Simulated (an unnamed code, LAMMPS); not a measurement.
# Aqueous NH4+ and F-, 4.6 mol of salt per kg of water at 300 K (84 atoms) in motion, part 2 of 2

Wanted: a short trajectory of aqueous NH4+ and F-, 4.6 mol of salt per kg of water at 300 K (84 atoms) with its pair distributions.

unnamed code; Kohn-Sham DFT, PBE+D4, PAW (set soft_2), plane waves.

The cell: 2 N, 56 H, 24 O and 2 F. The network of contacts between molecules at the start is that of the classical potential that made the cell. The concentration wasn't checked against solubility and may exceed it. The density was typed from a rule of thumb and may lie off the real one at this temperature. Only the Γ point is sampled, in a cell whose shortest periodic width is 9 Å.

So far. Step 3 (Dynamics at 300 K): Mean square displacement from the first frame to the last: N 0.31 Å², H 0.58 Å², O 0.59 Å², F 0.22 Å².

## (3) Dynamics at 300 K (continued)

Mean square displacement against time lag:

```
time lag (fs)   F (Å²)  H (Å²)   N (Å²)   O (Å²)
          0.5   1.6e-5  2.0e-4   1.6e-5   1.5e-5
          4.5  0.00130  0.0136  0.00117  0.00112
          8.5  0.00451  0.0367  0.00363  0.00375
         12.5  0.00956  0.0650  0.00713  0.00779
         17.0   0.0173  0.0945   0.0121   0.0138
         21.0   0.0259   0.117   0.0173   0.0204
         25.0   0.0358   0.139   0.0238   0.0282
         29.5   0.0483   0.154   0.0322   0.0380
         33.5   0.0603   0.160   0.0403   0.0476
         37.5   0.0729   0.160   0.0489   0.0578
         41.5   0.0862   0.160   0.0574   0.0686
         46.0    0.102   0.166   0.0677   0.0816
         50.0    0.116   0.176   0.0773   0.0936
         54.0    0.131   0.185   0.0874    0.106
         58.5    0.148   0.197   0.0993    0.120
         62.5    0.163   0.208    0.110    0.132
         66.5    0.179   0.221    0.120    0.144
         70.5    0.194   0.235    0.129    0.157
         75.0    0.211   0.247    0.140    0.171
         79.0    0.226   0.256    0.151    0.184
         83.0    0.241   0.267    0.161    0.196
         87.5    0.257   0.280    0.172    0.211
         91.5    0.271   0.292    0.181    0.223
         95.5    0.284   0.303    0.190    0.237
        100.0    0.298   0.317    0.201    0.251
```

The drift taken off is the plain mean over atoms, not the centre of mass, so with hydrogen in the cell the heavy atoms' values at short lags are too large.

Over the second half of 200 fs the temperature averages 336 K with swings of 20 K r.m.s. The conserved energy stays within 0.16 meV/atom, peak to peak. From first frame to last O has the largest mean square displacement, 0.59 Å² at the end; the farthest move is 1.69 Å. The run spans 0.20 ps, too short for its means to be equilibrium values.

## (4) Distances and neighbours late in the run

The g(r) is a mean over the second half; what follows it is taken at the last frame.

Density 1.08 g/cm³, 9.287 Å³ an atom.

Mean of 14 frames. Pair distribution functions g(r), in bins of 0.2 Å:

| r (Å) | total | H-H | H-O | H-F | H-N | O-O | O-F |
| --- | --- | --- | --- | --- | --- | --- | --- |
| 0.90 | 2.90 | 0.00 | 7.55 | 0.00 | 0.62 | 0.00 | 0.00 |
| 1.10 | 2.06 | 0.00 | 3.77 | 0.00 | 19.72 | 0.00 | 0.00 |
| 1.30 | 0.00 | 0.00 | 0.00 | 0.00 | 0.00 | 0.00 | 0.00 |
| 1.50 | 0.74 | 1.40 | 0.18 | 1.58 | 0.00 | 0.00 | 0.00 |
| 1.70 | 1.20 | 1.33 | 1.25 | 4.12 | 0.00 | 0.00 | 0.00 |
| 1.90 | 0.56 | 0.30 | 0.92 | 2.47 | 0.00 | 0.00 | 0.00 |
| 2.10 | 0.57 | 0.90 | 0.35 | 1.10 | 0.00 | 0.00 | 0.00 |
| 2.30 | 0.67 | 1.29 | 0.22 | 0.24 | 0.00 | 0.00 | 0.00 |
| 2.50 | 0.60 | 0.98 | 0.24 | 0.06 | 0.10 | 0.49 | 1.58 |
| 2.70 | 0.82 | 0.79 | 0.47 | 0.08 | 0.35 | 2.46 | 3.64 |
| 2.90 | 0.84 | 0.66 | 0.81 | 0.53 | 0.60 | 1.37 | 2.54 |
| 3.10 | 1.15 | 0.80 | 1.50 | 1.94 | 1.42 | 1.12 | 0.73 |
| 3.30 | 1.19 | 0.89 | 1.52 | 1.52 | 2.04 | 1.07 | 0.13 |
| 3.50 | 1.22 | 1.15 | 1.38 | 1.02 | 1.60 | 1.06 | 0.56 |
| 3.70 | 1.11 | 1.18 | 1.18 | 0.72 | 0.90 | 0.86 | 0.51 |
| 3.90 | 1.09 | 1.25 | 0.99 | 0.66 | 0.96 | 1.03 | 0.64 |
| 4.10 | 1.05 | 1.16 | 0.95 | 1.23 | 0.91 | 0.99 | 0.84 |
| 4.30 | 0.96 | 0.98 | 0.92 | 0.86 | 0.59 | 1.00 | 1.45 |
| 4.50 | 0.98 | 1.00 | 0.98 | 0.57 | 0.74 | 1.17 | 1.21 |

Bonds by pair of elements; cutoffs follow the first minimum of g(r), held within bounds set by covalent radii, and pairs that aren't listed don't count as bonded:

```csv
pair A-B,cutoff (Å),bonds,mean length (Å),spread (Å),shortest (Å),B about A,A about B
H-O,1.21,48,0.989,0.025,0.927,0.857,2
H-N,1.27,8,1.05,0.029,1.01,0.143,4
```

How many atoms have how many bonded neighbours:

| element | mean | 0 | 1 | 2 | 4 |
| --- | --- | --- | --- | --- | --- |
| F | 0 | 2 | 0 | 0 | 0 |
| H | 1 | 0 | 56 | 0 | 0 |
| N | 4 | 0 | 0 | 0 | 2 |
| O | 2 | 0 | 0 | 24 | 0 |

Bond angles (no mean is given where the spread exceeds 20°):

```csv
angle,count,mean (°),spread (°)
H-O-H,24,104,3.5
H-N-H,12,109,5.5
```

Hydrogen bonds between water molecules (O–O under 3.5 Å, H–O···O angle under 30°):

| hydrogen bonds to other water | molecules |
| --- | --- |
| 0 | 0 |
| 1 | 0 |
| 2 | 6 |
| 3 | 12 |
| 4 | 4 |
| 5 | 2 |

First shells of the ions:

```
ion  count           shell  mean number
  F      2  H within 2.3 A          5.5
```

With the cutoffs above, all H atoms have 1, all N atoms have 4 and all O atoms have 2 bonded neighbours. The H-O-H angle averages 104° with a spread of 4°. The 24 water molecules hold 3.08 hydrogen bonds each to other water on average, with a mean O–O distance of 2.84 Å. Ion shells in this frame: F 5.5 (H within 2.3 Å).

## (5) Single point at the last frame

The last frame is solved again with fuller output, to read the electronic structure of a thermally displaced geometry.

input.yaml

```yaml
crystal:
  lattice:
    - [9.20558, 0.0, 0.0]
    - [0.0, 9.20558, 0.0]
    - [0.0, 0.0, 9.20558]
  atoms:
    - { symbol: "N", position: [0.14046, 0.84587, 0.97362] }
    - { symbol: H, position: [0.09117, 0.73951, 0.94931] }
    - { symbol: H, position: [0.25213, 0.83545, 0.94893] }
    - { symbol: H, position: [0.09954, 0.93934, 0.92172] }
    - { symbol: H, position: [0.12982, 0.85904, 0.08877] }
    - { symbol: "N", position: [0.81824, 0.55874, 0.50139] }
    - { symbol: H, position: [0.73829, 0.61965, 0.45668] }
    - { symbol: H, position: [0.76663, 0.48014, 0.56849] }
    - { symbol: H, position: [0.88121, 0.51467, 0.41988] }
    - { symbol: H, position: [0.89753, 0.6171, 0.54921] }
    - { symbol: O, position: [0.23126, 0.47079, 0.13352] }
    - { symbol: H, position: [0.31196, 0.40318, 0.14316] }
    - { symbol: H, position: [0.19805, 0.46302, 0.03117] }
    - { symbol: O, position: [0.31818, 0.69034, 0.60475] }
    - { symbol: H, position: [0.395, 0.74915, 0.55528] }
    - { symbol: H, position: [0.33766, 0.7014, 0.7072] }
    - { symbol: O, position: [0.12499, 0.24185, 0.39127] }
    - { symbol: H, position: [0.07251, 0.3327, 0.40272] }
    - { symbol: H, position: [0.07028, 0.16931, 0.45319] }
    - { symbol: O, position: [0.48701, 0.29794, 0.07412] }
    - { symbol: H, position: [0.49814, 0.21148, 0.01141] }
    - { symbol: H, position: [0.50797, 0.38112, 0.00618] }
    - { symbol: O, position: [0.08051, 0.53217, 0.3652] }
    - { symbol: H, position: [0.02771, 0.62377, 0.34709] }
    - { symbol: H, position: [0.10481, 0.5068, 0.26318] }
    - { symbol: O, position: [0.50548, 0.20504, 0.37113] }
    - { symbol: H, position: [0.4342, 0.13118, 0.37516] }
    - { symbol: H, position: [0.47825, 0.25416, 0.2875] }
    - { symbol: O, position: [0.8078, 0.58532, 0.04625] }
    - { symbol: H, position: [0.80763, 0.50256, 0.11772] }
    - { symbol: H, position: [0.72995, 0.56452, 0.97705] }
    - { symbol: O, position: [0.61921, 0.35465, 0.63979] }
    - { symbol: H, position: [0.66655, 0.26841, 0.68086] }
    - { symbol: H, position: [0.55381, 0.31272, 0.568] }
    - { symbol: O, position: [0.5771, 0.71899, 0.42145] }
    - { symbol: H, position: [0.54283, 0.68559, 0.32589] }
    - { symbol: H, position: [0.62321, 0.80895, 0.40214] }
    - { symbol: O, position: [0.79643, 0.34365, 0.22682] }
    - { symbol: H, position: [0.86712, 0.27449, 0.1879] }
    - { symbol: H, position: [0.70461, 0.29655, 0.22074] }
    - { symbol: O, position: [0.31972, 0.97096, 0.39647] }
    - { symbol: H, position: [0.21894, 0.9676, 0.42564] }
    - { symbol: H, position: [0.33804, 0.87942, 0.33943] }
    - { symbol: O, position: [0.40474, 0.72681, 0.17331] }
    - { symbol: H, position: [0.40115, 0.76908, 0.07263] }
    - { symbol: H, position: [0.3405, 0.63773, 0.16132] }
    - { symbol: O, position: [0.57264, 0.53754, 0.88319] }
    - { symbol: H, position: [0.50134, 0.61866, 0.86943] }
    - { symbol: H, position: [0.57509, 0.49268, 0.78594] }
    - { symbol: O, position: [0.72071, 0.1039, 0.74667] }
    - { symbol: H, position: [0.81309, 0.13762, 0.78983] }
    - { symbol: H, position: [0.74761, 0.04642, 0.65884] }
    - { symbol: O, position: [0.71099, 0.99547, 0.48508] }
    - { symbol: H, position: [0.81902, 0.00163, 0.47208] }
    - { symbol: H, position: [0.65825, 0.07559, 0.43808] }
    - { symbol: O, position: [0.72819, 0.85669, 0.16007] }
    - { symbol: H, position: [0.72507, 0.75952, 0.12256] }
    - { symbol: H, position: [0.6997, 0.91138, 0.07006] }
    - { symbol: O, position: [0.22673, 0.2894, 0.86559] }
    - { symbol: H, position: [0.23882, 0.32625, 0.76177] }
    - { symbol: H, position: [0.31554, 0.23585, 0.88933] }
    - { symbol: O, position: [0.01683, 0.74536, 0.61703] }
    - { symbol: H, position: [0.11892, 0.72263, 0.59374] }
    - { symbol: H, position: [0.00054, 0.84833, 0.59321] }
    - { symbol: O, position: [0.5398, 0.0468, 0.96055] }
    - { symbol: H, position: [0.49698, 0.95135, 0.93186] }
    - { symbol: H, position: [0.61042, 0.0652, 0.88012] }
    - { symbol: O, position: [0.99996, 0.81127, 0.25557] }
    - { symbol: H, position: [0.03309, 0.89923, 0.31575] }
    - { symbol: H, position: [0.89371, 0.83813, 0.22944] }
    - { symbol: O, position: [0.03183, 0.0816, 0.81688] }
    - { symbol: H, position: [0.04932, 0.07562, 0.71282] }
    - { symbol: H, position: [0.10933, 0.16053, 0.84231] }
    - { symbol: O, position: [0.33016, 0.38026, 0.61633] }
    - { symbol: H, position: [0.28971, 0.34855, 0.51868] }
    - { symbol: H, position: [0.32395, 0.49238, 0.60351] }
    - { symbol: O, position: [0.03011, 0.1367, 0.14104] }
    - { symbol: H, position: [0.04559, 0.21625, 0.0773] }
    - { symbol: H, position: [0.08619, 0.17012, 0.22884] }
    - { symbol: O, position: [0.05776, 0.58356, 0.88116] }
    - { symbol: H, position: [0.03344, 0.6336, 0.79362] }
    - { symbol: H, position: [0.97021, 0.56813, 0.93891] }
    - { symbol: F, position: [0.00021, 0.00795, 0.51363] }
    - { symbol: F, position: [0.42009, 0.7905, 0.88553] }
kpoints:
  mp_grid: { grid: [1, 1, 1] }
hamiltonian:
  xc: pbe
  dispersion: d4
scf:
  occupations: { method: fixed }
output:
  forces: true
  stress: true
  populations: true
  dos:
    method: { smearing: { sigma: 0.15 } }
    de: 0.1
    projected: { site_lists: { F: [F], H: [H], "N": ["N"], O: [O] } }
  eigenvalues: true
  write_density: true
  write_potential: true
  volumetric_format: npy
  elf: true
```

Run with:

```bash
> dft run input.yaml --threads 4 --pin off --max-ram 8192MiB --backend cpu --events-out ev --progress --plain --runs-dir out
```

Numbers of over 12 decimals in the logs are rounded to 6 here.

Output:

```text
[...]
Crystal: 84 atoms, lattice volume = 780.106 Å³
Basis set: ecut = 420 eV, 15275 PW (Γ), exchange–correlation on 128×128×128 points (8 copies of the dense FFT grid, shifted against one another)
Bands: 196, of which v1, the nominal top of the filled ones, is band 112 counted from 1 (111 counted from 0)
Symmetry: 1 space group operations
[...]
k-points: 1
[...]
SCF iter   1: F=—  HF=-16909.814792 eV  |F-HF|=—  |Δ(HF+E_count)|=         —  Δρ=2.82e-3  dr2=7.41e-2  ethr=1.77e-3  ⟨swp⟩=5.0  Hψ=690  notcnv=0  defer=82
[...]
SCF iter   9: F=-16909.754628 eV  HF=-16909.754628 eV  |F-HF|=6.12e-9  |Δ(HF+E_count)|=   4.85e-9  Δρ=1.41e-6  dr2=1.18e-8  ethr=4.46e-11  ⟨swp⟩=20.0  Hψ=1875  notcnv=0
SCF 1 converged in 9 iterations: F = -16909.754628 eV  dr2 = 1.18e-8
[...]
WARN: The input density's exchange-correlation potential varies sharply where the density is thin. Do not read a vacuum level from v_tot or v_xc, or from such a field of the output density. On a cell that repeats whose density bears no net charge and no dipole along the vacuum's axis use v_es (v_loc + v_h of the components); [...]
SCF converged after 9 iterations
Free energy (F): -16909.754628 eV
[...]
Internal energy: -16909.754628 eV  (E = F + TS)
E sigma→0 (E₀):  -16909.754628 eV
Fermi energy:    -2.356778 eV
[...]
--- Forces (eV/Å), atoms counted from 1 ---
  atom   1  N      0.38142140    -0.41505664     1.66357005
  atom   2  H      0.59196336     1.42666936    -0.07176963
  atom   3  H     -0.49511262     0.00463548    -0.24080040
  atom   4  H     -0.28214013    -0.55543968    -0.10430722
  atom   5  H     -0.21749122    -0.11483881    -1.32521615
  atom   6  N     -0.07706356    -2.16108046    -0.00015669
  atom   7  H     -1.02520633     0.92901775    -0.21075121
  atom   8  H      0.28946265     0.28774707    -0.63256101
  atom   9  H     -0.45346706    -0.83931702    -0.14152993
  atom  10  H      0.46400539     1.40783952     1.30024169
  atom  11  O     -0.47882929     0.43373406    -0.76768615
  atom  12  H      0.18697127    -0.48738684    -0.32547482
  atom  13  H      0.44866023    -0.11287465     0.40900565
  atom  14  O      0.20080450     0.01839069    -0.75361586
[...]
atom  83  F      0.18242132     0.22389475    -0.06335485
  atom  84  F     -0.17491085    -0.14116528     0.06605635
  max |Σ_I F_I| component: 2.08e-5 eV/Å
--- Stress (GPa, compression-positive) ---
        0.320326      -0.024719       0.078562
       -0.024719      -0.062098      -0.046230
        0.078562      -0.046230       0.105777
  P = ⅓ Tr σ = 0.1213 GPa (1.213 kbar)
--- Band table (eV) ---
[...]
--- Löwdin populations: 84 sites ---
  site symbol       q [e]
     0      N      5.5373
     1      H      0.6847
     2      H      0.6794
[...]
83      F      7.6040
  spilling = 0.010859 (of n_electrons = 224.000000)
```

It took 7.5 s on 4 threads of Arm Neoverse V2, shared host; peak memory 0.79 GiB.

The program notes that the exchange-correlation potential is rough where the density is thin.

Numbers from this run:

* free energy: -16909.7546 eV
* free energy per atom: -201.3066 eV/atom
* SCF cycles: 9
* pressure: 0.1213 GPa
* r.m.s. force component: 0.6997 eV/Å
* longest force: 2.85 eV/Å
* Fermi energy: -2.357 eV
* gap (highest filled to lowest empty level): 4.81 eV
* spilling of the projection: 0.01086

Length of the force by element:

```csv
element,coordination,atoms,mean length of the force (eV/Å),spread,least,most
F,all,2,0.265,0.0307,0.234,0.296
H,all,56,0.937,0.525,0.227,2.78
N,all,2,1.96,0.203,1.76,2.16
O,all,24,1.34,0.580,0.384,2.85
```

Löwdin charges by element (they lack the spilled electrons, 0.029 e an atom on average):

```csv
element,coordination,atoms,mean charge (e),spread,least,most
F,all,2,-0.605,4.0e-4,-0.605,-0.604
H,all,56,0.381,0.0228,0.315,0.414
N,all,2,-0.539,0.0022,-0.542,-0.537
O,all,24,-0.691,0.0197,-0.721,-0.650
```

States in the cell by windows of 1 eV, zero at the Fermi level; the larger projections on atomic orbitals stand beside the total:

```
from (eV)  to (eV)  total   O p  H s  F p  N p  O s
      -18      -17   13.7   0.4  2.9  0.0  0.0  9.9
      -17      -16    1.7   0.0  0.6  0.0  0.0  0.1
      -16      -15    2.0   0.0  0.7  0.0  0.0  0.0
      -15       -8    0.0   0.0  0.0  0.0  0.0  0.0
       -8       -7    4.0   1.7  1.2  0.0  1.0  0.0
       -7       -6   32.7  19.9  9.4  0.2  2.6  0.1
       -6       -5   22.9  12.2  6.6  0.2  3.5  0.1
       -5       -4    1.3   0.8  0.2  0.0  0.1  0.1
       -4       -3   20.4  15.2  2.0  0.5  0.2  2.3
       -3       -2   22.7  17.9  1.2  0.9  0.2  2.1
       -2       -1   16.5  10.5  0.2  5.1  0.1  0.3
       -1        0   45.4  39.6  0.3  4.4  0.7  0.1
        0        1    2.0   1.9  0.0  0.0  0.0  0.0
        1        4    0.0   0.0  0.0  0.0  0.0  0.0
        4        5    1.9   0.1  1.2  0.0  0.0  0.4
```

With fixed occupations the program's Fermi level is the highest filled level; weight inside the gap is the broadening of levels at its edges.

Between -21 and -18 eV lie 39 more states.

The levels nearest the highest filled one (over half full), pooled over k-points and spins:

| level less the highest filled one (eV) | occupation |
| --- | --- |
| -0.271 | 2 |
| -0.240 | 2 |
| -0.198 | 2 |
| -0.130 | 2 |
| -0.0157 | 2 |
| 0 | 2 |
| 4.81 | 0 |
| 6.79 | 0 |
| 6.89 | 0 |
| 6.97 | 0 |
| 7.12 | 0 |
| 7.20 | 0 |

Valence density in the ab plane at fractional z = 0.501, with atoms of N and O and H and F within 0.2 Å of it. It is the smooth field of the valence electrons, not physical close to the nuclei.

Values in units of 1e0 e/Å³, 13 rows by 16 columns, each cell a mean:
```
3.0 0.5 0.1 0.1 0.2 0.3 0.1 0.0 0.0 0.1 1.1 3.5 1.4 0.3 0.2 1.9
0.2 0.1 0.0 0.0 0.1 0.1 0.1 0.0 0.0 0.0 0.1 0.2 0.1 0.0 0.0 0.1
0.2 0.1 0.0 0.0 0.1 0.1 0.1 0.1 0.2 0.3 0.1 0.0 0.0 0.0 0.0 0.1
0.2 0.1 0.1 0.1 0.2 0.3 0.2 0.1 0.5 0.8 0.3 0.1 0.1 0.1 0.1 0.1
0.1 0.1 0.0 0.0 0.1 0.2 0.1 0.1 0.2 0.3 0.2 0.3 0.9 1.0 0.6 0.1
0.1 0.1 0.0 0.0 0.0 0.0 0.0 0.0 0.0 0.0 0.1 0.5 2.5 3.4 1.3 0.2
0.0 0.1 0.0 0.0 0.0 0.1 0.0 0.0 0.0 0.0 0.0 0.2 1.1 1.5 0.5 0.1
0.0 0.0 0.0 0.1 0.3 0.3 0.1 0.0 0.0 0.0 0.1 0.1 0.1 0.1 0.0 0.0
0.0 0.1 0.1 0.1 0.6 0.5 0.1 0.0 0.1 0.1 0.1 0.0 0.0 0.0 0.0 0.0
0.1 0.2 0.2 0.1 0.1 0.1 0.0 0.1 0.1 0.1 0.0 0.0 0.0 0.0 0.0 0.0
0.1 0.3 0.2 0.1 0.0 0.0 0.0 0.1 0.1 0.1 0.0 0.0 0.0 0.0 0.0 0.0
0.6 0.2 0.1 0.0 0.0 0.0 0.0 0.0 0.0 0.1 0.3 0.4 0.2 0.1 0.1 0.4
6.9 0.9 0.1 0.1 0.1 0.2 0.1 0.0 0.0 0.1 1.4 4.3 2.0 0.5 0.4 4.4
```
Columns run along a (9.2 Å), rows up along b (9.2 Å). Atoms in or near the plane, at fractional coordinates: N at (0.82, 0.56), O at (0.71, 0.00), H at (0.29, 0.35), F at (0.00, 0.01).

Electrostatic potential energy in the ab plane at fractional z = 0.501, with atoms of N and O and H and F within 0.2 Å of it. With pseudopotentials it is smooth inside the atoms' cores, unlike the true potential.

Ten even steps from '0' (-33 eV) to '9' (5 eV), each cell a mean:
```
03999889999999998200357971
79999999999999999856889998
99999999999999999999999999
99999999999999999999999999
99999999998899999999999999
99999999987899989999999999
99999999988899878999999999
99999999999999989988888889
99999999999999999975545678
99999999999999999974000478
99999999999999999985000489
99999999999999999987202689
99999999999999999998767899
99999998899999999999889999
99999984589999999999999999
99999961289999899999999999
99999986799999889999999999
99999999999999999999999999
98899999999999999999999999
86689999999999999999999999
98789999999999999999999999
88999999999999998888999999
04999999999999998523778971
01899999999999998100215850
```
Columns run along a (9.2 Å; values clipped at the 3rd and 97th percentile), rows up along b (9.2 Å). Atoms in or near the plane, at fractional coordinates: N at (0.82, 0.56), O at (0.71, 0.00), H at (0.29, 0.35), F at (0.00, 0.01).

Mean Löwdin charges: F -0.60, H +0.38, N -0.54, O -0.69 e (they miss 1.1 % of the electrons, so they add up to more than the cell's charge). The largest share in the top eV of filled states is O p (88 % of the projected weight), and in the lowest eV of empty states H s (70 % of the projected weight).

Local excerpt of 13 atoms (numbers count through the whole input) about H18, picked at random; x, y, z are measured from there.

```csv
atom,x,y,z,distance (Å),bonds,Löwdin charge (e),Fx,Fy,Fz (eV/Å)
H18,0.00,0.00,0.00,0.00,1,0.39,-0.07,0.45,-0.08
O17,0.48,-0.84,-0.11,0.97,2,-0.68,-0.13,-0.74,0.89
H19,-0.02,-1.50,0.46,1.57,1,0.38,0.39,0.18,-0.47
O23,0.07,1.84,-0.35,1.87,2,-0.71,-0.76,0.17,-0.54
H25,0.30,1.60,-1.28,2.08,1,0.38,0.62,-0.15,0.39
H79,0.13,-1.50,-1.60,2.19,1,0.37,-0.38,-0.14,-0.11
H75,2.00,0.15,1.07,2.27,1,0.38,0.34,0.02,1.37
H9,-1.76,1.68,0.16,2.44,1,0.34,-0.45,-0.84,-0.14
H24,-0.41,2.68,-0.51,2.76,1,0.38,0.54,0.46,0.06
H39,-1.89,-0.54,-1.98,2.79,1,0.39,0.09,-0.46,0.13
O38,-2.54,0.10,-1.62,3.02,2,-0.70,1.04,0.84,0.11
O77,-0.39,-1.80,-2.41,3.03,2,-0.72,-0.08,-0.26,0.91
O74,2.37,0.44,1.97,3.11,2,-0.66,-1.24,1.63,-1.98
```

The column of bonds counts only the pairs H-O within 1.21 Å, H-N within 1.27 Å; other neighbours, such as metal atoms beside each other in a compound, aren't counted, and periodic images can show an atom twice.

## (6) Results

```
mean temperature, second half                                : 336.2 K
temperature swing, second half                               : 20.36 K
slope of the conserved energy against time, by least squares : -0.2613 meV/atom/ps
free energy per atom                                         : -201.3066 eV/atom
pressure                                                     : 0.1213 GPa
r.m.s. force component                                       : 0.6997 eV/Å
gap (highest filled to lowest empty level)             : 4.81 eV
wall time of the 2 DFT runs                                  : 22 min
```

What this shows: Over the second half of 200 fs the temperature averages 336 K with swings of 20 K r.m.s. The conserved energy stays within 0.16 meV/atom, peak to peak. The run spans 0.20 ps, too short for its means to be equilibrium values. With the cutoffs above, all H atoms have 1, all N atoms have 4 and all O atoms have 2 bonded neighbours. The 24 water molecules hold 3.08 hydrogen bonds each to other water on average, with a mean O–O distance of 2.84 Å. Filled and empty levels are parted by 4.81 eV (at Γ alone); a semilocal functional tends to put such gaps too low. In a disordered cell it changes from sample to sample and from frame to frame.

Caveats: The network of contacts between molecules at the start is that of the classical potential that made the cell; DFT moved the atoms only locally, and no bond changed. The pressure of a single frame lacks the kinetic term, about 0.50 GPa here.

[Logs are printed without paths, hosts, clocks, repeated set-up lines and the standing remarks that a program may print on its own settings, such as how far it seeks lower states.]

[Hosts, paths, dates, database ids (printed as entryN), source tags and the programs' standing remarks are cut or masked in the printed files.]
